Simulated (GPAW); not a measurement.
# In2S2 monolayer in an electric field, part 2 of 2

Aim: the dipole that a field along the normal induces in In2S2 monolayer.

GPAW 26.7.0; GPAW, PAW setups; layer in a repeated cell with vacuum, relaxation of atoms and in-plane cell (the session's first sound run).

So far. Step 8 (Field on): The dipole is now 0.0497 e Å, against -3.5e-4 in the run without a field.

### Step 9. In a field

The input, run.py:

```python
import json
import numpy as np
from ase import Atoms
from gpaw import GPAW, PW
from gpaw.external import ConstantElectricField

slab = Atoms(
    ['S', 'In', 'In', 'S'],
    positions=[
        [-0.00000, 2.25842, 7.00000],
        [0.00000, -0.00000, 8.17841],
        [-0.00000, 0.00000, 10.99807],
        [-0.00000, 2.25842, 12.17648]],
    cell=[[3.91168, -0.0, 0.0], [-1.95584, 3.38762, 0.0], [0.0, 0.0, 19.1765]],
    pbc=[True, True, False])

slab.calc = GPAW(mode=PW(400), xc='PBE', kpts={'size': (9, 9, 1), 'gamma': True},
                 occupations={'name': 'fermi-dirac', 'width': 0.05}, nbands='160%',
                 convergence={'density': 1e-05}, maxiter=200,
                 poissonsolver={'dipolelayer': 'xy'},
                 external=ConstantElectricField(0.2, [0, 0, 1]),
                 symmetry={'tolerance': 1e-3}, txt='slab.txt')
result = {}
energy = slab.get_potential_energy()
fermi = slab.calc.get_fermi_level()
v = slab.calc.get_electrostatic_potential().mean((0, 1)) - fermi
n = slab.calc.get_pseudo_density().mean((0, 1))
L = slab.cell[2, 2]
z = np.arange(len(v)) * L / len(v)
low, high = slab.positions[:, 2].min(), slab.positions[:, 2].max()
below, above = np.interp([low - 4.8, high + 4.8], z, v)
slopes = [np.interp(x, z, np.gradient(v, z)) for x in (low - 4.8, high + 4.8)]
eps = np.array([[slab.calc.get_eigenvalues(k, s) for k in range(len(slab.calc.get_ibz_k_points()))]
                for s in range(slab.calc.get_number_of_spins())]) - fermi
top, bottom = eps[eps < 0].max(), eps[eps > 0].min()
dipole = slab.get_dipole_moment()[2]
print(f'energy {energy:.4f} eV, Fermi level {fermi:.4f} eV, dipole {dipole:.5f} e A')
print(f'potential 4.8 A off the faces, from the Fermi level: lower {below:.4f} eV, upper {above:.4f} eV')
print(f'slope of the potential there: lower {slopes[0]:.5f}, upper {slopes[1]:.5f} eV/A')
print(f'nearest levels on the mesh: {top:.4f} and {bottom:.4f} eV')
print('magnetic moment', round(slab.get_magnetic_moment(), 3))
result.update(energy=energy, fermi=fermi, dipole=dipole, below=below, above=above, slopes=slopes, edges=[top, bottom],
              z=z.tolist(), v=v.tolist(), n=n.tolist(), positions=slab.positions.tolist(),
              forces=slab.get_forces(apply_constraint=False).tolist(), moments=slab.get_magnetic_moments().tolist())
json.dump(result, open('result.json', 'w'))
```

Started as:

```bash
$ OMP_NUM_THREADS=1 OPENBLAS_NUM_THREADS=1 python run.py
```

It took 96 s on 1 thread of Arm Neoverse V1, shared host; peak memory 0.33 GiB.

The dipole is now 0.0994 e Å, against -3.5e-4 in the run without a field.

### Step 10. In a field

run.py: that of step 9 with these lines changed.

```diff
@@ -20,3 +20,3 @@
                  poissonsolver={'dipolelayer': 'xy'},
-                 external=ConstantElectricField(0.2, [0, 0, 1]),
+                 external=ConstantElectricField(0.3, [0, 0, 1]),
                  symmetry={'tolerance': 1e-3}, txt='slab.txt')
```

It took 96 s on 1 thread; peak memory 0.33 GiB.

The electrostatic potential energy of an electron (without an applied field's), less the Fermi level, planar mean oscillates, so the rows of the table below give means over windows of 2.02 Å about each position, cut where the curve ends. Its maxima inside the range that stand out by 2 % of the span (Å: eV): 1.4: 6.47, 7.6: -7.25, 9.6: 2.22, 11.6: -8.37. Its minima: 7.0: -11.9, 8.2: -13.3, 11.0: -14.0, 12.1: -13.3.

The electrostatic potential energy of an electron (without an applied field's), less the Fermi level, planar mean by z; means over each step:

| z (Å) | electrostatic potential energy of an electron (without an applied field's), less the Fermi level, planar mean (eV) |
| --- | --- |
| 1.01 | 6.37 |
| 3.03 | 6.47 |
| 5.05 | 6.13 |
| 7.07 | -6.35 |
| 9.09 | -2.80 |
| 11.11 | -9.24 |
| 13.13 | -0.365 |
| 15.15 | 4.42 |
| 17.17 | 4.43 |

The dipole is now 0.149 e Å, against -3.5e-4 in the run without a field.

### Step 11. The series

The members are put on one axis.

This step: induced dipole against applied field (GPAW 26.7.0).

The dipole along the normal by field:

| field (V/Å) | dipole along the normal (e·Å) |
| --- | --- |
| -0.200 | -0.0994 |
| -0.100 | -0.0497 |
| -0.050 | -0.0249 |
| 0.000 | -3.5e-4 |
| 0.050 | 0.0249 |
| 0.100 | 0.0497 |
| 0.200 | 0.0994 |
| 0.300 | 0.149 |

### Step 12. A changed run

One more run, with changed settings.

This step: GPAW, PAW setups; slab in vacuum (GPAW 26.7.0).

run.py: that of step 10 with these lines changed.

```diff
@@ -4,3 +4,2 @@
 from gpaw import GPAW, PW
-from gpaw.external import ConstantElectricField
 
@@ -17,6 +16,5 @@
 slab.calc = GPAW(mode=PW(400), xc='PBE', kpts={'size': (9, 9, 1), 'gamma': True},
-                 occupations={'name': 'fermi-dirac', 'width': 0.05}, nbands='160%',
-                 convergence={'density': 1e-05}, maxiter=200,
+                 occupations={'name': 'fermi-dirac', 'width': 1.0}, nbands='160%',
+                 convergence={'density': 1e-05}, maxiter=50,
                  poissonsolver={'dipolelayer': 'xy'},
-                 external=ConstantElectricField(0.3, [0, 0, 1]),
                  symmetry={'tolerance': 1e-3}, txt='slab.txt')
```

Elapsed: 33 s, on 1 thread; peak memory 0.22 GiB.

The run finished. A setting was moved off its sound value on purpose, so it serves as a test and not as the result.

The fault put into the input: a smearing of electronvolts (width = 1.0).

### Step 13. Summary of results

```yaml
work_function_both_faces_fermi_level_placed_in_the_gap_by_the_smearing: 5.45 eV
ionisation_energy_from_the_upper_face_highest_filled_level_on_the_mesh: 6.36 eV
electron_affinity_from_the_upper_face_lowest_empty_kohn_sham_level_on_the_mesh: 4.67 eV
dipole_along_the_normal: -3.5e-4 e Å
induced_dipole_per_field: 0.497 e Å per V/Å
out_of_plane_polarisability_per_area_alpha_eps_0_a: 6.79 Å
```

The field induces 0.497 e Å per V/Å, a polarisable thickness α/(ε0 A) of 6.79 Å beside 5.18 Å between the outermost nuclei. A perfect conductor would give the distance between its two image planes; a dielectric of thickness t gives t(1 - 1/ε). The levels nearest the Fermi level on the mesh lie 1.69 eV apart, so the slab is gapped there: the smearing puts the Fermi level inside the gap, and from either face the ionisation energy is the work function plus 0.91 eV. Both are Kohn-Sham levels on the mesh, and semilocal gaps are too small, so the affinity tends to come out too large and the ionisation energy too small. The induced dipole is linear in the field over this range. The small printed dipole stands for a step of 4.8 meV from the lower to the upper face, and the probes find 3.6 meV; values this small are near the numerical noise of both. The layer's cell and atoms come from the relaxation; spin-orbit coupling and temperature are left out.

[Logs are printed without paths, hosts, clocks, repeated set-up lines and the standing remarks that a program may print on its own settings, such as how far it seeks lower states.]

[Hosts, paths, dates, database ids (printed as entryN), source tags and the programs' standing remarks are cut or masked in the printed files.]
